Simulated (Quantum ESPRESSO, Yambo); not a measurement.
**A GW run on P (buckled honeycomb monolayer) in Yambo, with inputs changed**

What do changed inputs do to GW on P (buckled honeycomb monolayer)?

Main program and level: Yambo 5.3.0; PBE and many-body steps on it, plane waves.

## 1. Starting point

The cell holds 2 atoms: 2 P. Its edges and angles: a = 3.283 Å, b = 3.283 Å, c = 14.000 Å, α = 90.0°, β = 90.0°, γ = 120.0°. Vacuum lies along c.

Coordinates:

```xyz
2
Lattice="3.2833 0.0000 0.0000 -1.6417 2.8434 0.0000 0.0000 0.0000 14.0000" Properties=species:S:1:pos:R:3
P     0.0000    1.8956    6.3791
P     1.6417    0.9478    7.6209
```

The structure was relaxed with PBE. The runs that relaxed it are not among those shown.

## 2. Base

This step: Yambo 5.3.0; G0W0 on PBE, plane waves, norm-conserving pseudopotentials.

G0W0 replaces the xc potential by the self-energy, built once from these orbitals. Only a window of levels is corrected, while the sums run over the empty bands that the input names.

Contents of gw2.in:

```
HF_and_locXC
gw0
dyson
ppa
em1d
rim_cut
rim_w
RandQpts= 3000000
RandGvec= 100 RL
CUTGeo= "slab z"
RandGvecW= 9 RL
EXXRLvcs= 36 Ry
VXCRLvcs= 144 Ry
Chimod= "HARTREE"
% BndsRnXp
 1 | 85 |
%
NGsBlkXp= 9.5 Ry
% LongDrXp
 1 | 1 | 0 |
%
% GbndRnge
 1 | 85 |
%
DysSolver= "n"
ExtendOut
PPAPntXp= 27.21138 eV
% QPkrange
 13 | 13 | 4 | 7 |
 5 | 5 | 4 | 7 |
 1 | 1 | 4 | 7 |
%
```

Started as:

```console
$ OMP_NUM_THREADS=1 mpirun -n 4 yambo -F gw2.in -J gw2 -C gw2 > gw2.log
```

Log:

```text
 Yambo, version 5.3.0

 [02] CORE Variables Setup
 =========================

  [... cell, symmetries and grids as in the set-up ...]

  [02.05] Energies & Occupations
  ==============================

  [X] === General ===
  [X] Electronic Temperature                        :  0.000000  0.000000 [eV K]
  [X] Bosonic    Temperature                        :  0.000000  0.000000 [eV K]
  [X] Finite Temperature mode                       : no
  [X] El. density                                   :  0.76509E+23 [cm-3]
  [X] Fermi Level                                   : -2.543191 [eV]

  [X] === Gaps and Widths ===
  [X] Conduction Band Min                           :  1.930210 [eV]
  [X] Valence Band Max                              :  0.000000 [eV]
  [X] Filled Bands                                  :   5
  [X] Empty Bands                                   :    6  178
  [X] Direct Gap                                    :  2.196881 [eV]
  [X] Direct Gap localized at k                     :   5
  [X] Indirect Gap                                  :  1.930210 [eV]
  [X] Indirect Gap between kpts                     :  13   5
  [X] Last valence band width                       :  1.723061 [eV]
  [X] 1st conduction band width                     :  1.801183 [eV]

 [03] Transferred momenta grid and indexing
 ==========================================

 IBZ Q-points                                      :  19
 BZ  Q-points                                      :  144

 K/Q-points units:
 rlu = crystal or reduced units; cc = cartesian coordinates; iku = interal k-units

 Q [ 1]         [rlu]:  0.000000  0.000000  0.000000
 Q [ 2]         [rlu]: -0.10662E-16  0.83333E-01   0.0000
 Q [ 3]         [rlu]: -0.21324E-16  0.16667       0.0000
 Q [ 4]         [rlu]: -0.31986E-16  0.25000       0.0000
 Q [ 5]         [rlu]: -0.42648E-16  0.33333       0.0000
 Q [ 6]         [rlu]: -0.53310E-16  0.41667       0.0000
 Q [ 7]         [rlu]:  0.63972E-16 -0.50000       0.0000
 Q [ 8]         [rlu]:  0.083333  0.083333  0.000000
 Q [ 9]         [rlu]:  0.083333  0.166667  0.000000
 Q [10]         [rlu]:  0.083333  0.250000  0.000000
     [... 7 further rows ...]
 Q [18]         [rlu]:  0.250000  0.333333  0.000000
 Q [19]         [rlu]:  0.333333  0.333333  0.000000

 [04] Coloumb potential Random Integration (RIM)
 ===============================================

 Performing RIM of v_slab

  [04.01] RIM initialization
  ==========================

  * Diagonal components only detected *

  8 x (sBL volume)        :  0.015624 [a.u.]
  sBZ random points       :  3000000
  Points outside the sBZ  :  24000829
  RL volume               :  0.281226 [a.u.]
  Integrated volume       :  0.281217 [a.u.]

  [04.02] RIM integrals
  =====================

  Gamma point sphere radius             :  0.022880 [a.u.]
  Points outside the sphere             :  2398884
  [Int_sBZ(q=0) 1/q^2]*(Vol_sBZ)^(-1/3) =:  6.884856
                                 should be <:  7.795600

  Summary of Coulomb integrals for non-metallic bands |Q|[au] RIM/Bare

  Q [1] 0.100000E-4 0.883172 * Q [2] 0.097444 0.776662
  Q [8] 0.168778 0.920571 * Q [3] 0.194888 0.947118
  Q [9] 0.257813 0.982746 * Q [4] 0.292332 0.992083
  Q [13] 0.337556 0.998876 * Q [10] 0.351339 1.000084
  Q [5] 0.389776 1.002292 * Q [14] 0.424748 1.003307
  Q [11] 0.446544 1.003588 * Q [6] 0.487220 1.003754
  Q [17] 0.506334 1.003765 * Q [15] 0.515625 1.003721
  Q [12] 0.542545 1.003585 * Q [7] 0.584664 1.003414
  Q [18] 0.592729 1.003276 * Q [16] 0.608537 1.003154
  Q [19] 0.675112 1.002701
  Non-periodic chartesian directions : none
  Optical renormalization            :  26.45617 [au]
  Polarizability dimension           : length

 [05] Coloumb potential CutOffslab
 =================================

 Cut directionsZ
 Slab Cutoff:Z
 Symmetry test passed : yes

 [06] Dipoles
 ============

  [06.01] Setup: observables and procedures
  =========================================

 [07] Dynamic Dielectric Matrix (PPA)
 ====================================

[...]
[xc] LIBXC used to calculate xc functional
  PP Number of Atomic Species                      :  1
  NLCC RL compoments                               :  25727
  PP Number of Atomic Species                      :  1
  NLCC RL compoments                               :  25727

 [xc] E_xc :  -3.333626 [Ha]
      E_xc :  -6.667252 [Ry]

  Local XC kind (lXC) : Perdew, Burke & Ernzerhof(X)+Perdew, Burke & Ernzerhof(C)
  Non-Local XC kind (nlXC) : Hartree-Fock

  Corrections @ K [1] :  [eV]
 <4|nlXC|4> = -14.45551 -0.35360E-17 <4|lXC|4> = -12.79541 -0.27984E-28
 <5|nlXC|5> = -14.45551 -0.40378E-17 <5|lXC|5> = -12.79541  0.94408E-16
 <6|nlXC|6> = -7.090604  0.51989E-18 <6|lXC|6> = -11.92299  0.37763E-15
 <7|nlXC|7> = -6.990604  0.12434E-17 <7|lXC|7> = -11.78615 -0.18882E-15

  Corrections @ K [5] :  [eV]
 <4|nlXC|4> = -14.80278 -0.10340E-16 <4|lXC|4> = -12.38721 -0.47204E-15
 <5|nlXC|5> = -13.57681  0.46233E-18 <5|lXC|5> = -11.30253 -0.23602E-15
[...]
Corrections @ K [13] :  [eV]
[...]
<5|nlXC|5> = -13.33632 -0.11009E-16 <5|lXC|5> = -11.02989  0.94408E-16
 <6|nlXC|6> = -6.351552  0.97374E-18 <6|lXC|6> = -10.55221  0.47204E-16
 <7|nlXC|7> = -6.410026 -0.68154E-19 <7|lXC|7> = -11.25558 -0.28323E-15

 [09] Dyson equation: Newton solver
 ==================================

  [09.01] RIM-W interpolation
  ===========================

  [WARNING] RIM-W works only for 2D semiconductors with slab cutoff
  Found compatible q grid: 2D
  q_min[ 1 ]:  0.83333E-01  0.13872E-11   0.0000     [rlu]
   0.083333  0.041667  0.000000 [iku]
  q_min[ 2 ]:  0.10662E-16  0.83333E-01   0.0000     [rlu]
   0.87922E-11  0.83333E-01   0.0000     [iku]
  G-vectors :   9
  G-vectors loaded:   63
  Number of interpolated frequencies:  2

  Evaluating coefficients q = 0
  Evaluating coefficients q = 0

  [09.02] RIM-W integrals
  =======================

  8 x (sBL volume)        :  0.015624 [a.u.]
  sBZ random points       :  3000000
  Points outside the sBZ  :  24000829
  RL volume               :  0.281226 [a.u.]
  Integrated volume       :  0.281217 [a.u.]

  [09.03] RIM integrals
  =====================

  Comparison between head Wc = W - v averages: < Wc > [au] RIM-W/RIM

   < -Wc [Q = 1] > 0.161827E-1 0.184838E-4 * < -Wc [Q = 2] > 0.004505 0.004439
   < -Wc [Q = 3] > 0.001149 0.001138 * < -Wc [Q = 4] > 0.445800E-3 0.442171E-3
   < -Wc [Q = 5] > 0.215870E-3 0.214582E-3 * < -Wc [Q = 6] > 0.120194E-3 0.119658E-3
   < -Wc [Q = 7] > 0.733675E-4 0.731225E-4 * < -Wc [Q = 8] > 0.001572 0.001556
   < -Wc [Q = 9] > 0.606899E-3 0.601980E-3 * < -Wc [Q = 10] > 0.283413E-3 0.281746E-3
   < -Wc [Q = 11] > 0.152593E-3 0.151953E-3 * < -Wc [Q = 12] > 0.906779E-4 0.904098E-4
   < -Wc [Q = 13] > 0.315434E-3 0.313693E-3 * < -Wc [Q = 14] > 0.175880E-3 0.175237E-3
   < -Wc [Q = 15] > 0.105423E-3 0.105172E-3 * < -Wc [Q = 16] > 0.668760E-4 0.667711E-4
   < -Wc [Q = 17] > 0.111334E-3 0.111087E-3 * < -Wc [Q = 18] > 0.725134E-4 0.724089E-4
   < -Wc [Q = 19] > 0.500460E-4 0.499794E-4

  Comparison between head Wc = W - v averages: < Wc > [au] RIM-W/RIM

   < -Wc [G = 1,G`=0] > 0.161827E-1 0.184838E-4 * < -Wc [G = 2,G`=0] >-0.661293E-3  0.00000
   < -Wc [G = 3,G`=0] >-0.661282E-3  0.00000 * < -Wc [G = 4,G`=0] > 0.126377E-4  0.00000
   < -Wc [G = 5,G`=0] > 0.126368E-4  0.00000 * < -Wc [G = 6,G`=0] > 0.178176E-4  0.00000
   < -Wc [G = 7,G`=0] > 0.178201E-4  0.00000 * < -Wc [G = 8,G`=0] >-0.329270E-5  0.00000
   < -Wc [G = 9,G`=0] >-0.329284E-5  0.00000

 [10] G0W0 (W PPA)
 =================

 [  GW  ] Bands range     :    1   85
 [GW/PPA] G damping       :  0.100000 [eV]

 QP @ state[ 1 ] K range:  1  1
 QP @ state[ 1 ] b range:   4   7
 QP @ state[ 2 ] K range:   5   5
 QP @ state[ 2 ] b range:   4   7
 QP @ state[ 3 ] K range:  13  13
 QP @ state[ 3 ] b range:   4   7

  Sc/G bands                                       :    1   85
  Sc/G damping                                     :  0.100000 ev
  Sc bands terminator                              : no
  Sx RL components                                 :   3189

  QP @ state[ 1 ] K range                          :  1  1
  QP @ state[ 1 ] b range                          :   4   7
  QP @ state[ 2 ] K range                          :   5   5
  QP @ state[ 2 ] b range                          :   4   7
  QP @ state[ 3 ] K range                          :  13  13
  QP @ state[ 3 ] b range                          :   4   7
  GF energies kind                                 : Perdew, Burke & Ernzerhof(X)+Perdew, Burke & Ernzerhof(C)
  GF WF`s kind                                     : Perdew, Burke & Ernzerhof(X)+Perdew, Burke & Ernzerhof(C)
  Xs energies kind                                 : Perdew, Burke & Ernzerhof(X)+Perdew, Burke & Ernzerhof(C)
  Xs WF`s kind                                     : Perdew, Burke & Ernzerhof(X)+Perdew, Burke & Ernzerhof(C)

 [14] Game Over & Game summary
```

Elapsed: 10 min, on 4 MPI ranks of Arm Neoverse V1, shared host; peak memory 2.1 GiB.

This step gave:

| Quantity | Value |
| --- | --- |
| G0W0 gap on the points computed | 3.306 eV |
| starting gap on the mesh | 1.930 eV |
| k of the valence top | 0, 0, 0 |
| k of the conduction bottom | 0, 0.3333, 0 |
| least direct G0W0 gap on the computed points | 3.704 eV |
| Z at the valence top | 0.7585 |
| Z at the conduction bottom | 0.7685 |

The gap on the mesh goes from 1.93 eV to 3.31 eV, a correction of +1.38 eV.

## 3. Damping of G

gw6.in, as its differences from gw2.in of step 2:

```diff
@@ -32 +32,2 @@
 %
+GDamping= 1.0 eV
```

Started as:

```console
$ OMP_NUM_THREADS=1 mpirun -n 4 yambo -F gw6.in -J gw6,gw2_W -C gw6 > gw6.log
```

Log:

```text
 Yambo, version 5.3.0

 [02] CORE Variables Setup
 =========================

  [... cell, symmetries and grids as in the set-up ...]

  [02.05] Energies & Occupations
  ==============================

  [X] === General ===
  [X] Electronic Temperature                        :  0.000000  0.000000 [eV K]
  [X] Bosonic    Temperature                        :  0.000000  0.000000 [eV K]
  [X] Finite Temperature mode                       : no
  [X] El. density                                   :  0.76509E+23 [cm-3]
  [X] Fermi Level                                   : -2.543191 [eV]

  [X] === Gaps and Widths ===
  [X] Conduction Band Min                           :  1.930210 [eV]
  [X] Valence Band Max                              :  0.000000 [eV]
  [X] Filled Bands                                  :   5
  [X] Empty Bands                                   :    6  178
  [X] Direct Gap                                    :  2.196881 [eV]
  [X] Direct Gap localized at k                     :   5
  [X] Indirect Gap                                  :  1.930210 [eV]
  [X] Indirect Gap between kpts                     :  13   5
  [X] Last valence band width                       :  1.723061 [eV]
  [X] 1st conduction band width                     :  1.801183 [eV]

 [03] Transferred momenta grid and indexing
 ==========================================

 IBZ Q-points                                      :  19
 BZ  Q-points                                      :  144

 K/Q-points units:
 rlu = crystal or reduced units; cc = cartesian coordinates; iku = interal k-units

 Q [ 1]         [rlu]:  0.000000  0.000000  0.000000
 Q [ 2]         [rlu]: -0.10662E-16  0.83333E-01   0.0000
 Q [ 3]         [rlu]: -0.21324E-16  0.16667       0.0000
[...]
Q [10]         [rlu]:  0.083333  0.250000  0.000000
     [... 7 further rows ...]
 Q [18]         [rlu]:  0.250000  0.333333  0.000000
 Q [19]         [rlu]:  0.333333  0.333333  0.000000

 [04] Coloumb potential Random Integration (RIM)
 ===============================================

 Summary of Coulomb integrals for non-metallic bands |Q|[au] RIM/Bare

 Q [1] 0.100000E-4 0.883172 * Q [2] 0.097444 0.776662
 Q [8] 0.168778 0.920571 * Q [3] 0.194888 0.947118
 Q [9] 0.257813 0.982746 * Q [4] 0.292332 0.992083
[...]
Q [12] 0.542545 1.003585 * Q [7] 0.584664 1.003414
 Q [18] 0.592729 1.003276 * Q [16] 0.608537 1.003154
 Q [19] 0.675112 1.002701
 Non-periodic chartesian directions : none
 Optical renormalization            :  26.45617 [au]
 Polarizability dimension           : length

 [05] Coloumb potential CutOff slab z
 ====================================

 [06] Dipoles
 ============

  [06.01] Setup: observables and procedures
  =========================================

 [07] Dynamic Dielectric Matrix (PPA)
 ====================================

  Sc/G bands                                       :    1   85
  Sc/G damping                                     :  1.000000 ev
  Sc bands terminator                              : no
  Sx RL components                                 :   3189

  QP @ state[ 1 ] K range                          :  1  1
  QP @ state[ 1 ] b range                          :   4   7
  QP @ state[ 2 ] K range                          :   5   5
  QP @ state[ 2 ] b range                          :   4   7
  QP @ state[ 3 ] K range                          :  13  13
  QP @ state[ 3 ] b range                          :   4   7
  GF energies kind                                 : Perdew, Burke & Ernzerhof(X)+Perdew, Burke & Ernzerhof(C)
  GF WF`s kind                                     : Perdew, Burke & Ernzerhof(X)+Perdew, Burke & Ernzerhof(C)
  Xs energies kind                                 : Perdew, Burke & Ernzerhof(X)+Perdew, Burke & Ernzerhof(C)
  Xs WF`s kind                                     : Perdew, Burke & Ernzerhof(X)+Perdew, Burke & Ernzerhof(C)

 [14] Game Over & Game summary
```

Elapsed: 5 min, on 4 MPI ranks; peak memory 1.6 GiB; 20 min of CPU time.

Numbers from this step:

```
G0W0 gap on the points computed              : 3.327 eV
starting gap on the mesh                     : 1.930 eV
k of the valence top                         : 0, 0, 0
k of the conduction bottom                   : 0, 0.3333, 0
least direct G0W0 gap on the computed points : 3.728 eV
Z at the valence top                         : 0.7615
Z at the conduction bottom                   : 0.7717
```

Against G0W0 in Yambo (12×12×1 mesh, 85 bands, screening to 129.3 eV, Godby-Needs plasmon pole), the gap moves by +0.021 eV.

## 4. Exchange cutoff

gw7.in, as its differences from gw6.in of step 3:

```diff
@@ -11,3 +11,3 @@
 RandGvecW= 9 RL
-EXXRLvcs= 36 Ry
+EXXRLvcs= 72 Ry
 VXCRLvcs= 144 Ry
@@ -32,2 +32 @@
 %
-GDamping= 1.0 eV
```

Started as:

```console
$ OMP_NUM_THREADS=1 mpirun -n 4 yambo -F gw7.in -J gw7,gw2_W -C gw7 > gw7.log
```

Log:

```text
 Yambo, version 5.3.0

 [02] CORE Variables Setup
 =========================

  [... cell, symmetries and grids as in the set-up ...]

  [02.05] Energies & Occupations
  ==============================

  [X] === General ===
  [X] Electronic Temperature                        :  0.000000  0.000000 [eV K]
  [X] Bosonic    Temperature                        :  0.000000  0.000000 [eV K]
  [X] Finite Temperature mode                       : no
  [X] El. density                                   :  0.76509E+23 [cm-3]
  [X] Fermi Level                                   : -2.543191 [eV]

  [X] === Gaps and Widths ===
  [X] Conduction Band Min                           :  1.930210 [eV]
  [X] Valence Band Max                              :  0.000000 [eV]
  [X] Filled Bands                                  :   5
  [X] Empty Bands                                   :    6  178
  [X] Direct Gap                                    :  2.196881 [eV]
  [X] Direct Gap localized at k                     :   5
  [X] Indirect Gap                                  :  1.930210 [eV]
  [X] Indirect Gap between kpts                     :  13   5
  [X] Last valence band width                       :  1.723061 [eV]
  [X] 1st conduction band width                     :  1.801183 [eV]

 [03] Transferred momenta grid and indexing
 ==========================================

 IBZ Q-points                                      :  19
 BZ  Q-points                                      :  144

 K/Q-points units:
 rlu = crystal or reduced units; cc = cartesian coordinates; iku = interal k-units

 Q [ 1]         [rlu]:  0.000000  0.000000  0.000000
 Q [ 2]         [rlu]: -0.10662E-16  0.83333E-01   0.0000
 Q [ 3]         [rlu]: -0.21324E-16  0.16667       0.0000
[...]
Q [10]         [rlu]:  0.083333  0.250000  0.000000
     [... 7 further rows ...]
 Q [18]         [rlu]:  0.250000  0.333333  0.000000
 Q [19]         [rlu]:  0.333333  0.333333  0.000000

 [04] Coloumb potential Random Integration (RIM)
 ===============================================

 Summary of Coulomb integrals for non-metallic bands |Q|[au] RIM/Bare

 Q [1] 0.100000E-4 0.883172 * Q [2] 0.097444 0.776662
 Q [8] 0.168778 0.920571 * Q [3] 0.194888 0.947118
 Q [9] 0.257813 0.982746 * Q [4] 0.292332 0.992083
[...]
Q [12] 0.542545 1.003585 * Q [7] 0.584664 1.003414
 Q [18] 0.592729 1.003276 * Q [16] 0.608537 1.003154
 Q [19] 0.675112 1.002701
 Non-periodic chartesian directions : none
 Optical renormalization            :  26.45617 [au]
 Polarizability dimension           : length

 [05] Coloumb potential CutOff slab z
 ====================================

 [06] Dipoles
 ============

  [06.01] Setup: observables and procedures
  =========================================

 [07] Dynamic Dielectric Matrix (PPA)
 ====================================

  Sc/G bands                                       :    1   85
  Sc/G damping                                     :  0.100000 ev
  Sc bands terminator                              : no
  Sx RL components                                 :   9185

  QP @ state[ 1 ] K range                          :  1  1
  QP @ state[ 1 ] b range                          :   4   7
  QP @ state[ 2 ] K range                          :   5   5
  QP @ state[ 2 ] b range                          :   4   7
  QP @ state[ 3 ] K range                          :  13  13
  QP @ state[ 3 ] b range                          :   4   7
  GF energies kind                                 : Perdew, Burke & Ernzerhof(X)+Perdew, Burke & Ernzerhof(C)
  GF WF`s kind                                     : Perdew, Burke & Ernzerhof(X)+Perdew, Burke & Ernzerhof(C)
  Xs energies kind                                 : Perdew, Burke & Ernzerhof(X)+Perdew, Burke & Ernzerhof(C)
  Xs WF`s kind                                     : Perdew, Burke & Ernzerhof(X)+Perdew, Burke & Ernzerhof(C)

 [14] Game Over & Game summary
```

It took 4.9 min on 4 MPI ranks; peak memory 1.6 GiB.

Numbers from this step:

- G0W0 gap on the points computed: 3.306 eV
- starting gap on the mesh: 1.930 eV
- k of the valence top: 0, 0, 0
- k of the conduction bottom: 0, 0.3333, 0
- least direct G0W0 gap on the computed points: 3.704 eV
- Z at the valence top: 0.7585
- Z at the conduction bottom: 0.7685

## 5. Side by side

Times are wall times on 4 MPI ranks of Arm Neoverse V1, shared host, good to a factor of about two.

```tsv
run	mesh	bands	screening cutoff (eV)	DFT gap (eV)	gap on the mesh (eV)	direct (eV)	time
base	12×12×1	85	129.3	1.930	3.306	3.704	10 min
damping of G	12×12×1	85	129.3	1.930	3.327	3.728	5 min
exchange cutoff	12×12×1	85	129.3	1.930	3.306	3.704	4.9 min
```

## 6. Results

```json
{"base": "3.306 eV", "damping of G": "3.327 eV", "exchange cutoff": "3.306 eV", "known limits": "not at the basis limit"}
```

What this shows: Damping of G: +0.021 eV against base (keys changed: GDamping). Exchange cutoff: no change against base (keys changed: EXXRLvcs). Bands and cutoff are finite, so the gap is not at the basis limit. The miss can reach some tenths of an eV and take either sign; the mesh is an error of its own. In the G0W0 runs levels were corrected at 3 k points alone, so a gap called «on the mesh» is the least over those, and an edge elsewhere would be missed.

[Paths, hosts, dates, memory and timing lines, banners, echoed tables and standing remarks are left out of the program output.]

[Logs are printed without paths, hosts, clocks, repeated set-up lines and the standing remarks that a program may print on its own settings, such as how far it seeks lower states.]

[Runs of the session that timed out or met a known fault of the program may be left out.]

[Hosts, paths, dates, database ids (printed as entryN), source tags and the programs' standing remarks are cut or masked in the printed files.]

[This study's Quantum ESPRESSO runs used version 7.5.]
